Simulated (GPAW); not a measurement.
# Sn chain with a C atom bridging one bond: current against bias, fitted and tested on a withheld row

System: Sn chain with a C atom bridging one bond, 10 Sn and 1 C in the cell. Cell as run: a = 9.000, b = 9.000, c = 27.700 Å, angles 90.0, 90.0, 90.0°, 11 atoms. From the study “A Sn chain with a C atom bridging one bond: transmission at several levels”.

Method: GPAW LCAO, PAW setups; Landauer transmission from Green's functions with principal layers (ASE), zero bias; GPAW LCAO, PAW setups; Landauer transmission from Green's functions with principal layers (ASE), zero bias (GPAW 26.7.0). Settings shared by all rows: DZP basis, PBE, grid spacing 0.2 Å, smearing width 0.1 eV, energies (-2, 2, 0.05) eV, broadening 0.0001 eV, 1×1×3 SCF mesh, 14 k-points along the leads, period 8.25 Å, temperature 77 K. The geometry was built from estimated bond lengths and not relaxed, so the numbers describe this model structure. Spin-orbit coupling is left out, which matters for the heavy atoms here. The currents use the zero-bias T(E) throughout, which holds only while the bias is small against the distance to the nearest feature.

Current through one cell, from the zero-bias transmission. not self-consistent under bias; the bias window is split evenly.

Results; the value marked ? is withheld:

| bias (V) | current (μA) |
| --- | --- |
| 0.1 | 10.0 |
| 0.2 | 19.9 |
| 0.5 | 49.0 |
| 1 | 92.3 |
| 1.5 | ? |
| 2 | 155.6 |

**Question.** Choose a law, fit it, and give the withheld current (bias = 1.5 V).

**Law.** With a transmission fixed at zero bias and a window split evenly, the current is odd in the bias: the first term is the conductance and the next ones follow the change of the transmission across the window. In symbols, I = c1 V + c3 V³ + c5 V⁵, with current in μA.

**Fit.** Least squares on 5 rows gives c1 = 100.029, c3 = -8.4491 and c5 = 0.72298.

| bias (V) | computed | fit | computed − fit |
| --- | --- | --- | --- |
| 0.1 | 10.0 | 9.99 | 0.01 |
| 0.2 | 19.9 | 19.94 | -0.04 |
| 0.5 | 49.0 | 48.98 | 0.02 |
| 1 | 92.3 | 92.30 | 0.00 |
| 2 | 155.6 | 155.60 | 0.00 |

In this fit the linear term is a conductance of 1.29 G₀ (G₀ = 77.48 μS).

**Prediction.** At bias = 1.5 V the law predicts 127.02 μA. The computed value is 128.5 μA, 1.48 above the prediction (1.2 % of it). The row lies between fitted rows, so this is an interpolation. The miss is 76 times the rms residual of the fit, 0.02.

Measured cost: 42 s on 1 thread of Arm Neoverse V1, shared host (GPAW, transmission, PBE, LCAO, Sn10C, 11 atoms, k-mesh 1×1×3, basis dzp, transverse mesh 1×1).

[Hosts, paths, dates, database ids (printed as entryN), source tags and the programs' standing remarks are cut or masked in the printed files.]
